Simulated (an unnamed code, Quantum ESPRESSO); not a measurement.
# MgCdS2 (invented, alpha-NaFeO2 type): band edges in two programs

How far can the band-edge numbers of MgCdS2 (invented, alpha-NaFeO2 type) be trusted? Compute them twice, with different programs.

Method: DFT PBEsol, scalar-relativistic, plane waves, GBRV ultrasoft pseudopotentials, in the first sound run; inputs show where later runs differ, in Quantum ESPRESSO 7.5 and the unnamed code.

## Step 1: Set-up

It takes space group R-3m (No. 166, trigonal). Conventional cell: a = 3.752 Å, b = 3.752 Å, c = 18.342 Å, α = 90.00°, β = 90.00°, γ = 120.00°. Mg has 6 S at 2.61 Å nearest. Nearest to Cd lie 6 S at 2.69 Å. Nearest to S lie 3 Mg at 2.61 Å and 3 Cd at 2.69 Å. Farther neighbours and most contacts between anions are not listed.

## Step 2: Ground state, Quantum ESPRESSO

The self-consistent density of the unstrained cell, on which its band runs build.

scf.in reads:

```
 &control
    calculation='scf',
    prefix='x',
    outdir='./tmp',
    pseudo_dir='./pseudo',
    tprnfor=.true.,
    tstress=.true.,
 /
 &system
    ibrav=0,
    nat=4,
    ntyp=3,
    ecutwfc=45.0,
    ecutrho=270.0,
    occupations='fixed',
    nbnd=19,
 /
 &electrons
    conv_thr=1.0d-12,
    mixing_beta=0.7,
    electron_maxstep=100,
 /
ATOMIC_SPECIES
 Mg     24.3050  Mg.upf
 Cd    112.4140  Cd.upf
 S      32.0600  S.upf
CELL_PARAMETERS angstrom
     1.876186251    1.083216637    6.113877733
    -1.876186251    1.083216637    6.113877733
     0.000000000   -2.166433274    6.113877733
ATOMIC_POSITIONS crystal
 Mg     0.000000000   0.000000000   0.000000000
 Cd     0.500000000   0.500000000   0.500000000
 S      0.253775025   0.253775025   0.253775025
 S      0.746224975   0.746224975   0.746224975
K_POINTS automatic
 9 9 9 0 0 0
```

Command:

```sh
> OMP_NUM_THREADS=1 mpirun -n 4 pw.x -nk 4 -in scf.in > scf.out
```

The log of the run:

```text
Program PWSCF v.7.5

     This program is part of the open-source Quantum ESPRESSO suite
     for quantum simulation of materials; please cite
         "P. Giannozzi et al., J. Phys.:Condens. Matter 21 395502 (2009);
         "P. Giannozzi et al., J. Phys.:Condens. Matter 29 465901 (2017);
         "P. Giannozzi et al., J. Chem. Phys. 152 154105 (2020);
     in publications or presentations arising from this work. More details at

     Message from routine setup:
     using ibrav=0 with symmetry is DISCOURAGED, use correct ibrav instead

     G-vector sticks info
     --------------------
     sticks:   dense  smooth     PW     G-vecs:    dense   smooth      PW
     Sum        1791    1197    385                37681    20449    3785

     Using Slab Decomposition

     bravais-lattice index     =            0
     lattice parameter (alat)  =      12.2575  a.u.
     unit-cell volume          =     503.1018 (a.u.)^3
     number of atoms/cell      =            4
     number of atomic types    =            3
     number of electrons       =        34.00
     number of Kohn-Sham states=           19
     kinetic-energy cutoff     =      45.0000  Ry
     charge density cutoff     =     270.0000  Ry
     scf convergence threshold =      1.0E-12
     mixing beta               =       0.7000
     number of iterations used =            8  plain     mixing
     Exchange-correlation= SLA  PW   PSX  PSC
                           (   1   4  10   8   0   0   0)

     celldm(1)=  12.257454  celldm(2)=   0.000000  celldm(3)=   0.000000
     celldm(4)=   0.000000  celldm(5)=   0.000000  celldm(6)=   0.000000

     crystal axes: (cart. coord. in units of alat)
               a(1) = (   0.289251   0.166999   0.942574 )
               a(2) = (  -0.289251   0.166999   0.942574 )
               a(3) = (   0.000000  -0.333998   0.942574 )

     reciprocal axes: (cart. coord. in units 2 pi/alat)
               b(1) = (  1.728604  0.998010  0.353642 )
               b(2) = ( -1.728604  0.998010  0.353642 )
               b(3) = (  0.000000 -1.996020  0.353642 )

     PseudoPot. # 1 for Mg read from file:
     ./pseudo/Mg.upf
     Pseudo is Ultrasoft, Zval = 10.0
     Using radial grid of  821 points,  7 beta functions with:
                l(1) =   0
                l(2) =   0
                l(3) =   0
                l(4) =   1
                l(5) =   1
                l(6) =   2
                l(7) =   2
     Q(r) pseudized with  8 coefficients,  rinner =    1.200   1.200   1.200
                                                       1.200   1.200

     PseudoPot. # 2 for Cd read from file:
     ./pseudo/Cd.upf
     Pseudo is Ultrasoft + core correction, Zval = 12.0
     Using radial grid of  889 points,  6 beta functions with:
                l(1) =   0
                l(2) =   0
                l(3) =   1
                l(4) =   1
                l(5) =   2
                l(6) =   2
     Q(r) pseudized with  6 coefficients,  rinner =    1.000   1.000   1.000
                                                       1.000   1.000

     PseudoPot. # 3 for S  read from file:
     ./pseudo/S.upf
     Pseudo is Ultrasoft + core correction, Zval =  6.0
     Using radial grid of  907 points,  6 beta functions with:
                l(1) =   0
                l(2) =   0
                l(3) =   1
                l(4) =   1
                l(5) =   2
                l(6) =   2
     Q(r) pseudized with  8 coefficients,  rinner =    1.300   1.300   1.300
                                                       1.300   1.300

     atomic species   valence    mass     pseudopotential
     Mg               10.00    24.30500     Mg( 1.00)
     Cd               12.00   112.41400     Cd( 1.00)
     S                 6.00    32.06000     S ( 1.00)

     12 Sym. Ops., with inversion, found

   Cartesian axes

     site n.     atom                  positions (alat units)
         1        Mg     tau(   1) = (   0.0000000   0.0000000   0.0000000  )
         2        Cd     tau(   2) = (   0.0000000   0.0000000   1.4138607  )
         3        S      tau(   3) = (   0.0000000  -0.0000000   0.7176050  )
         4        S      tau(   4) = (  -0.0000000  -0.0000000   2.1101163  )

     number of k points=    85
                       cart. coord. in units 2pi/alat
        k(    1) = (   0.0000000   0.0000000   0.0000000), wk =   0.0027435
        k(    2) = (   0.0000000  -0.2217800   0.0392935), wk =   0.0164609
        k(    3) = (   0.0000000  -0.4435599   0.0785870), wk =   0.0164609
        k(    4) = (   0.0000000  -0.6653399   0.1178805), wk =   0.0164609
        k(    5) = (   0.0000000  -0.8871199   0.1571741), wk =   0.0164609
        k(    6) = (  -0.1920671  -0.1108900   0.0785870), wk =   0.0164609
        k(    7) = (  -0.1920671  -0.3326700   0.1178805), wk =   0.0329218
        k(    8) = (  -0.1920671  -0.5544499   0.1571741), wk =   0.0329218
        k(    9) = (  -0.1920671  -0.7762299   0.1964676), wk =   0.0329218
        k(   10) = (  -0.1920671   0.9980099  -0.1178805), wk =   0.0329218
        k(   11) = (  -0.1920671   0.7762299  -0.0785870), wk =   0.0329218
        k(   12) = (  -0.1920671   0.5544499  -0.0392935), wk =   0.0329218
        k(   13) = (  -0.1920671   0.3326700  -0.0000000), wk =   0.0164609
        k(   14) = (  -0.3841342  -0.2217800   0.1571741), wk =   0.0164609
        k(   15) = (  -0.3841342  -0.4435599   0.1964676), wk =   0.0329218
        k(   16) = (  -0.3841342  -0.6653399   0.2357611), wk =   0.0329218
[...]
k(   78) = (   0.0000000   1.5524598   0.0785870), wk =   0.0164609
        k(   79) = (   0.0000000   1.3306798   0.1178805), wk =   0.0164609
        k(   80) = (  -0.1920671  -0.1108900   0.4322287), wk =   0.0164609
        k(   81) = (  -0.1920671   1.6633498   0.1178805), wk =   0.0329218
        k(   82) = (  -0.1920671   1.4415698   0.1571741), wk =   0.0329218
        k(   83) = (   1.3444696   0.7762299  -0.1964676), wk =   0.0164609
        k(   84) = (   0.0000000   0.0000000   0.4715222), wk =   0.0054870
        k(   85) = (   0.0000000   1.7742397   0.1571741), wk =   0.0164609

     Dense  grid:    37681 G-vectors     FFT dimensions: (  72,  72,  72)

     Smooth grid:    20449 G-vectors     FFT dimensions: (  54,  54,  54)

     Initial potential from superposition of free atoms

     starting charge      33.1997, renormalised to      34.0000

     negative rho (up, down):  2.156E-02 0.000E+00
     Starting wfcs are   22 randomized atomic wfcs

     per-process dynamical memory:    77.4 Mb

     Self-consistent Calculation

     iteration #  1     ecut=    45.00 Ry     beta= 0.70
[...]
k =-0.5762 1.2198-0.0393 (  2551 PWs)   bands (ev):

[...]
k =-0.5762 0.9980-0.0000 (  2568 PWs)   bands (ev):

[...]
k =-0.7683-0.4436 0.3143 (  2557 PWs)   bands (ev):

[...]
k =-0.7683 1.3307-0.0000 (  2550 PWs)   bands (ev):

[...]
k = 0.0000 0.0000 0.1179 (  2539 PWs)   bands (ev):

[...]
k = 0.0000-0.2218 0.1572 (  2576 PWs)   bands (ev):

[...]
k = 0.0000-0.4436 0.1965 (  2581 PWs)   bands (ev):

[...]
k = 0.0000-0.6653 0.2358 (  2569 PWs)   bands (ev):

[...]
k = 0.0000 1.1089-0.0786 (  2558 PWs)   bands (ev):

[...]
k = 0.0000 0.8871-0.0393 (  2553 PWs)   bands (ev):

[...]
k = 0.0000 0.6653-0.0000 (  2573 PWs)   bands (ev):

[...]
k = 0.0000 0.4436 0.0393 (  2573 PWs)   bands (ev):

[...]
k =-0.1921-0.1109 0.1965 (  2577 PWs)   bands (ev):

[...]
k =-0.1921-0.3327 0.2358 (  2575 PWs)   bands (ev):

[...]
k =-0.1921-0.5544 0.2751 (  2574 PWs)   bands (ev):

[...]
k =-0.1921 1.2198-0.0393 (  2563 PWs)   bands (ev):

[...]
k =-0.1921 0.9980-0.0000 (  2551 PWs)   bands (ev):

[...]
k =-0.1921 0.7762 0.0393 (  2556 PWs)   bands (ev):

[...]
k =-0.1921 0.5544 0.0786 (  2570 PWs)   bands (ev):

[...]
k =-0.3841-0.2218 0.2751 (  2576 PWs)   bands (ev):

[...]
k =-0.3841-0.4436 0.3143 (  2575 PWs)   bands (ev):

[...]
k =-0.3841 1.3307 0.0000 (  2557 PWs)   bands (ev):

[...]
k =-0.3841 1.1089 0.0393 (  2551 PWs)   bands (ev):

[...]
k =-0.3841 0.8871 0.0786 (  2558 PWs)   bands (ev):

[...]
k =-0.3841 0.6653 0.1179 (  2568 PWs)   bands (ev):

[...]
k =-0.5762-0.3327 0.3536 (  2566 PWs)   bands (ev):

[...]
k =-0.5762 1.4416 0.0393 (  2570 PWs)   bands (ev):

[...]
k =-0.5762 1.2198 0.0786 (  2553 PWs)   bands (ev):

[...]
k =-0.5762 0.9980 0.1179 (  2553 PWs)   bands (ev):

[...]
k =-0.5762 0.7762 0.1572 (  2549 PWs)   bands (ev):

[...]
k = 0.9603 0.5544-0.2751 (  2554 PWs)   bands (ev):

[...]
k = 0.9603 0.3327-0.2358 (  2562 PWs)   bands (ev):

[...]
k = 0.9603 0.1109-0.1965 (  2548 PWs)   bands (ev):

[...]
k = 0.7683 0.4436-0.1965 (  2559 PWs)   bands (ev):

[...]
k = 0.7683 0.2218-0.1572 (  2565 PWs)   bands (ev):

[...]
k = 0.5762 0.3327-0.1179 (  2562 PWs)   bands (ev):

[...]
k = 0.0000 0.0000 0.2358 (  2560 PWs)   bands (ev):

[...]
k = 0.0000-0.2218 0.2751 (  2582 PWs)   bands (ev):

[...]
k = 0.0000-0.4436 0.3143 (  2587 PWs)   bands (ev):

[...]
k = 0.0000 1.3307-0.0000 (  2562 PWs)   bands (ev):

[...]
k = 0.0000 1.1089 0.0393 (  2563 PWs)   bands (ev):

[...]
k = 0.0000 0.8871 0.0786 (  2564 PWs)   bands (ev):

[...]
k =-0.1921-0.1109 0.3143 (  2585 PWs)   bands (ev):

[...]
k =-0.1921-0.3327 0.3536 (  2583 PWs)   bands (ev):

[...]
k =-0.1921 1.4416 0.0393 (  2569 PWs)   bands (ev):

[...]
k =-0.1921 1.2198 0.0786 (  2555 PWs)   bands (ev):

[...]
k =-0.1921 0.9980 0.1179 (  2558 PWs)   bands (ev):

[...]
k =-0.3841-0.2218 0.3929 (  2576 PWs)   bands (ev):

[...]
k =-0.3841 1.5525 0.0786 (  2572 PWs)   bands (ev):

[...]
k =-0.3841 1.3307 0.1179 (  2560 PWs)   bands (ev):

[...]
k =-0.3841 1.1089 0.1572 (  2555 PWs)   bands (ev):

[...]
k = 1.1524 0.6653-0.2358 (  2563 PWs)   bands (ev):

[...]
k = 1.1524 0.4436-0.1965 (  2559 PWs)   bands (ev):

[...]
k = 0.9603 0.5544-0.1572 (  2555 PWs)   bands (ev):

[...]
k = 0.0000-0.0000 0.3536 (  2563 PWs)   bands (ev):

[...]
k = 0.0000-0.2218 0.3929 (  2583 PWs)   bands (ev):

[...]
k = 0.0000 1.5525 0.0786 (  2580 PWs)   bands (ev):

[...]
7.2217  11.1653  12.8280

          k = 0.0000 1.3307 0.1179 (  2564 PWs)   bands (ev):

[...]
7.0952   9.9413  12.3629

          k =-0.1921-0.1109 0.4322 (  2586 PWs)   bands (ev):

[...]
7.4188  11.6316  12.1771

          k =-0.1921 1.6633 0.1179 (  2579 PWs)   bands (ev):

[...]
7.1276  11.5631  12.9279

          k =-0.1921 1.4416 0.1572 (  2580 PWs)   bands (ev):

   -67.0855 -34.0481 -34.0429 -34.0413  -4.5039  -4.3108  -0.1609  -0.1149
     0.0381   0.0618   0.1640   3.2759   4.2976   5.6391   5.8372   6.1791
     6.8704  10.6257  12.5876

          k = 1.3445 0.7762-0.1965 (  2577 PWs)   bands (ev):

   -67.0855 -34.0482 -34.0422 -34.0410  -4.6418  -4.5115  -0.1907  -0.1220
    -0.0055   0.0618   0.1277   3.6134   4.5611   5.7306   6.1188   6.2842
     7.3256  11.0250  12.6798

          k = 0.0000 0.0000 0.4715 (  2577 PWs)   bands (ev):

   -67.0856 -34.0485 -34.0405 -34.0405  -4.9691  -4.7445  -0.1875  -0.1875
    -0.1182   0.1075   0.1075   3.9009   4.6084   6.6914   6.6914   7.4449
     7.4449  11.4520  11.6097

          k = 0.0000 1.7742 0.1572 (  2592 PWs)   bands (ev):

   -67.0856 -34.0484 -34.0410 -34.0407  -4.8324  -4.7319  -0.1966  -0.1636
    -0.0850   0.0942   0.1068   4.0220   4.4842   6.2947   6.5139   6.9468
     7.4154  11.7556  12.2624

     highest occupied, lowest unoccupied level (ev):     7.4449    8.9059

!    total energy              =    -287.91524043 Ry
     estimated scf accuracy    <          4.3E-13 Ry

     The total energy is the sum of the following terms:
     one-electron contribution =    -118.82675654 Ry
     hartree contribution      =      76.46583292 Ry
     xc contribution           =     -72.58490926 Ry
     ewald contribution        =    -172.96940756 Ry

     convergence has been achieved in  13 iterations

     negative rho (up, down):  2.171E-02 0.000E+00

     Forces acting on atoms (cartesian axes, Ry/au):

     atom    1 type  1   force =     0.00000000    0.00000000    0.00000000
     atom    2 type  2   force =     0.00000000    0.00000000    0.00000000
     atom    3 type  3   force =    -0.00000000    0.00000000    0.00000883
     atom    4 type  3   force =     0.00000000    0.00000000   -0.00000883

     Total force =     0.000012     Total SCF correction =     0.000002
     SCF correction compared to forces is large: reduce conv_thr to get better values

     Computing stress (Cartesian axis) and pressure

     negative rho (up, down):  2.171E-02 0.000E+00
          total   stress  (Ry/bohr**3)                   (kbar)     P=        0.23
   0.00000112  -0.00000000  -0.00000000            0.16       -0.00       -0.00
  -0.00000000   0.00000112  -0.00000000           -0.00        0.16       -0.00
  -0.00000000   0.00000000   0.00000252           -0.00        0.00        0.37

     Writing all to output data dir ./tmp/x.save/ :
     XML data file, charge density, pseudopotentials, collected wavefunctions

   JOB DONE.
```

Elapsed: 1.8 min, on 4 MPI ranks of Arm Neoverse V1, shared host; peak memory 0.15 GiB; 7.1 min of CPU time.

Numbers from this step:

```yaml
free_energy: -3917.2864 eV
energy_per_atom: -979.3216 eV
volume_per_atom: 18.64 Å³
pressure: 0.02300 GPa
gap_on_the_ground_state_mesh: 1.461 eV
```

At this level the gap is 1.46 eV on the k-mesh of the self-consistent run, which can miss the band edges.

[end of part 1 of 4]

[Launcher and loader lines and one remark on files are left out of these logs.]

[Logs are printed without paths, hosts, clocks, repeated set-up lines and the standing remarks that a program may print on its own settings, such as how far it seeks lower states.]

[Hosts, paths, dates, database ids (printed as entryN), source tags and the programs' standing remarks are cut or masked in the printed files.]
